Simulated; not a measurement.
# U and J of Cu in Rb2CuF4 in the K2NiF4 structure from cRPA, part 2 of 2

How strongly does the rest of the crystal screen the Cu shell of Rb2CuF4 in the K2NiF4 structure?

PBE, without spin polarisation; plane waves, no spin–orbit coupling.

So far. Step 3 (Target: d shell, bands v5 to v1 (loose bound)): On average 77 % of these bands' weight lies on the d shell and 21 % on ligand p.

### 4. Target: d shell, bands v5 to v1 (sum over bands, screening cutoff 100 eV, 40 empty bands)

The whole shell is the model, so no transition inside it screens. The screening is summed over a limited number of empty bands, which is cheaper and leaves a tail out.

Contents of input.yaml:

```yaml
crystal:
  lattice:
    - [-2.160861334, 2.160861334, 6.712089163]
    - [2.160861334, -2.160861334, 6.712089163]
    - [2.160861334, 2.160861334, -6.712089163]
  atoms:
    - { symbol: Rb, position: [0.358787958, 0.358787958, 0.0] }
    - { symbol: Rb, position: [0.641212042, 0.641212042, 0.0] }
    - { symbol: Cu, position: [0.0, 0.0, 0.0] }
    - { symbol: F, position: [0.0, 0.5, 0.5] }
    - { symbol: F, position: [0.5, 0.0, 0.5] }
    - { symbol: F, position: [0.143530082, 0.143530082, 0.0] }
    - { symbol: F, position: [0.856469918, 0.856469918, 0.0] }
kpoints:
  mp_grid: { grid: [5, 5, 5] }
hamiltonian:
  xc: pbe
scf:
  occupations: { method: fermi_dirac, width: 0.1 }
  n_extra_bands: 16
output:
  eigenvalues: true
  crpa:
    kmesh: [5, 5, 5]
    target_bands: [v5, v1]
    projections: [{ species: Cu, l: d }]
    accuracy: sum_over_states
    n_empty_bands: 40
    ecut_chi: 100
magnetization:
  spin_polarized: false
```

Launch:

```sh
dft run input.yaml --threads 4 --pin off --max-ram 8192MiB --backend cpu --events-out ev --progress --plain --runs-dir out
```

Numbers of over 12 decimals in the logs are rounded to 6 here.

The program printed:

```text
[...]
Crystal: 7 atoms, lattice volume = 125.364 Å³
Basis set: ecut = 420 eV, 2431 PW (Γ)
Bands: 49, of which v1, the nominal top of the filled ones, is band 33 counted from 1 (32 counted from 0)
Symmetry: 16 space group operations
[...]
k-points: 18 of 125
[...]
χ-basis size per q: N_G = 273..294
[...]
U and J over all bands: no bound (output.crpa.accuracy: sum_over_states); those below are of the sums over the bands read on the sphere of ecut_chi, with what the atoms add
[...]
screened: U = 8.4210 eV, U' = 7.1602 eV, J = 0.5966 eV
      screened d-shell averages: U_bar = F0 = 7.4123 eV, J_bar = 0.8487 eV
      bare: V = 21.6147 eV, V' = 20.0696 eV, J = 0.6992 eV
      bare d-shell averages: V_bar = F0 = 20.3786 eV, J_bar = 1.0082 eV
[...]
[key lines of the parts left out:]
SCF converged after 11 iterations
Free energy (F): -16397.877337 eV
Fermi energy:    4.769879 eV
```

The job ended after 67 s (4 threads of Arm Neoverse V2, shared host; peak memory 0.91 GiB).

On average 77 % of these bands' weight lies on the d shell and 21 % on ligand p.

crpa.toml:

```text
format = "dft-crpa/5"
scheme = "band"
gauge = "projected_orbitals"
pair_densities = "all_electron"
channels = "unpolarised"
target_bands = [29, 33] # 1-based inclusive; [v5, v1]
n_wann = 5
kmesh = [5, 5, 5]
coulomb_singularity = "probe_charge" # how the value at q + G = 0 is made
n_bands = 73 # of the sum over states
n_bands_solved = 78 # n_bands and the guard bands above it
multiplets_cut = [] # where n_bands ends inside a multiplet, whose members the sum reads at an even weight
ecut_chi_ev = 100.0 # of the sum over states
n_g_chi_min = 273 # of the sum over states
n_g_chi_max = 294 # of the sum over states
occupation_method = "tetrahedron_uncorrected" # the fill of the pass's bands
window_electrons = 9.000000000000044
eps_inv_head = 0.4723674500483911 # over all bands where the run has bounds, under no bound itself
head_ev = 0.7300391200142758 # what the value at q + G = 0 adds to the screened u_ev, u_prime_ev and u_bar_ev
gauge_min_gram_eig = 0.625217636512268
accuracy = "sum_over_states" # no bound

[[shells]]
site = 2 # counted from 0, as a deck's `site` is
l = "d"
label = "3D" # of the pseudo-atomic shell
wannier_functions = [1, 2, 3, 4, 5] # counted from 1, as the tensor files' indices are
mr = [1, 2, 3, 4, 5] # each function's real harmonic by wannier90's number, 1 to 2l+1, in the order of wannier_functions

[shells.screened]
u_ev = 8.420969072138428
u_prime_ev = 7.1601741191908115
j_ev = 0.5965846349179482
u_bar_ev = 7.412333109780334
j_bar_ev = 0.8487436255074715

[shells.bare]
v_ev = 21.61468505043738
v_prime_ev = 20.069580026188724
j_ev = 0.69921433677542
v_bar_ev = 20.378601031038453
j_bar_ev = 1.0082353416251513
```

```tsv
shell	U (eV)	U′ (eV)	J (eV)	bare U (eV)	bare J (eV)
Cu3 d	8.42	7.16	0.60	21.61	0.70
```

### 5. Target: tried as d shell, bands v5 to v1 (loose bound, smooth pair densities)

This window is tried by its count of bands; whether the orbitals span it shows in the run. The screening is solved for all empty bands at once, to a loose bound. Pair densities without the part inside the atoms miss short-range charge.

Changes to input.yaml since step 4:

```diff
@@ -26,5 +26,4 @@
     projections: [{ species: Cu, l: d }]
-    accuracy: sum_over_states
-    n_empty_bands: 40
-    ecut_chi: 100
+    accuracy: low
+    pair_densities: pseudo
 magnetization:
```

The program printed:

```text
scf.n_extra_bands = 16 over 33 filled bands (N_el = 65.0): the run solves 49 bands
Engine: dft, aarch64-unknown-linux-gnu
Pseudopotentials: kind: paw
Pseudopotential: Rb, paw, valence charge 9, recommended cutoff 420 eV (normal), Rb.paw
Pseudopotential: Cu, paw, valence charge 19, recommended cutoff 420 eV (normal), Cu.paw
Pseudopotential: F, paw, valence charge 7, recommended cutoff 420 eV (normal), F.paw
Functional definition: PBE
  parameter kappa = 0.804
  parameter beta = 0.066725
  exchange = pbe_x(kappa = kappa, mu = beta*pi^2/3)
[...]
SCF iter  11: F=-16397.877337 eV  HF=-16397.877337 eV  |F-HF|=2.55e-11  |Δ(HF+E_count)|=   6.27e-9  Δρ=2.13e-6  dr2=2.67e-9  ethr=1.54e-10  ⟨swp⟩=8.9  Hψ=3542  notcnv=0
SCF 1 converged in 11 iterations: F = -16397.877337 eV  dr2 = 2.67e-9
[...]
NSCF: frozen V_eff on 18 k-points
NSCF: frozen V_eff on 125 k-points
cRPA screening: q 1/125
cRPA screening: q 2/125
cRPA screening: q 6/125 (q-point 3)
cRPA screening: q 10/125 (q-point 6)
cRPA screening: q 18/125 (q-point 7)
cRPA screening: q 34/125 (q-point 8)
cRPA screening: q 42/125 (q-point 11)
cRPA screening: q 50/125 (q-point 12)
```

Wall time 14 min (4 threads); peak memory 1.2 GiB.

The run was stopped unfinished when the time set aside for it ran out, so what it printed is not taken as a result.

### 6. Target: tried as d shell with ligand p, bands v17 to v1 (loose bound)

This window is tried by its count of bands; whether the orbitals span it shows in the run. The screening is solved for all empty bands at once, to a loose bound.

Changes to input.yaml since step 5:

```diff
@@ -24,6 +24,5 @@
     kmesh: [5, 5, 5]
-    target_bands: [v5, v1]
-    projections: [{ species: Cu, l: d }]
+    target_bands: [v17, v1]
+    projections: [{ species: Cu, l: d }, { species: F, l: p }]
     accuracy: low
-    pair_densities: pseudo
 magnetization:
```

The program printed:

```text
scf.n_extra_bands = 16 over 33 filled bands (N_el = 65.0): the run solves 49 bands
Engine: dft, aarch64-unknown-linux-gnu
Pseudopotentials: kind: paw
Pseudopotential: Rb, paw, valence charge 9, recommended cutoff 420 eV (normal), Rb.paw
Pseudopotential: Cu, paw, valence charge 19, recommended cutoff 420 eV (normal), Cu.paw
Pseudopotential: F, paw, valence charge 7, recommended cutoff 420 eV (normal), F.paw
Functional definition: PBE
  parameter kappa = 0.804
  parameter beta = 0.066725
  exchange = pbe_x(kappa = kappa, mu = beta*pi^2/3)
[...]
SCF iter  10: F=—  HF=-16397.877337 eV  |F-HF|=—  |Δ(HF+E_count)|=   2.12e-8  Δρ=1.11e-5  dr2=1.08e-7  ethr=1.37e-9  ⟨swp⟩=2.7  Hψ=1040  notcnv=0  defer=64
SCF iter  11: F=-16397.877337 eV  HF=-16397.877337 eV  |F-HF|=2.55e-11  |Δ(HF+E_count)|=   6.27e-9  Δρ=2.13e-6  dr2=2.67e-9  ethr=1.54e-10  ⟨swp⟩=8.9  Hψ=3542  notcnv=0
SCF 1 converged in 11 iterations: F = -16397.877337 eV  dr2 = 2.67e-9
[...]
NSCF: frozen V_eff on 18 k-points
NSCF: frozen V_eff on 125 k-points
cRPA screening: q 1/125
cRPA screening: q 2/125
cRPA screening: q 4/125 (q-point 3)
```

It took 7 min on 4 threads; peak memory 1.5 GiB.

The run was stopped unfinished when the time set aside for it ran out, so what it printed is not taken as a result.

### 7. Side by side

```tsv
target	settings	U(Cu) (eV)	J (eV)	U over bare U	CPU time
d shell	loose bound	7.81	0.58	0.36	1.5 h
d shell	sum over bands, screening cutoff 100 eV, 40 empty bands	8.42	0.60	0.39	4.3 min
```

### 8. What came out

```
U(Cu), d shell : 7.81 eV
J(Cu), d shell : 0.580 eV
```

For Cu in Rb2CuF4 in the K2NiF4 structure the d shell model has U = 7.81 eV and J = 0.58 eV. In the d shell model screening cuts U from 21.6 to 7.81 eV, while J keeps 83 % of its bare value, since exchange moves no net charge and is hard to screen. The plain sum over bands gives 8.42 eV, +8 % from the bounded value, at 0.046 times its CPU time. The open shell is treated without spin polarisation, as is usual for a model's starting point; a magnetic state would screen otherwise. The values are static and belong to projected orbitals on a coarse mesh, with which they are not converged; they are not the U of linear response. The cell was built from a prototype and relaxed; a distortion that needs a larger cell, or another structure that the compound may prefer, is not captured.

[Logs and program files are shortened in this print: banners, set-up blocks, solver, clock and traceback lines can be left out without a mark of their own.]

[Logs are printed without paths, hosts, clocks, repeated set-up lines and the standing remarks that a program may print on its own settings, such as how far it seeks lower states.]

[Hosts, paths, dates, database ids (printed as entryN), source tags and the programs' standing remarks are cut or masked in the printed files.]

[Where a cell is said to come from a database of computed structures, the database is the Materials Project.]
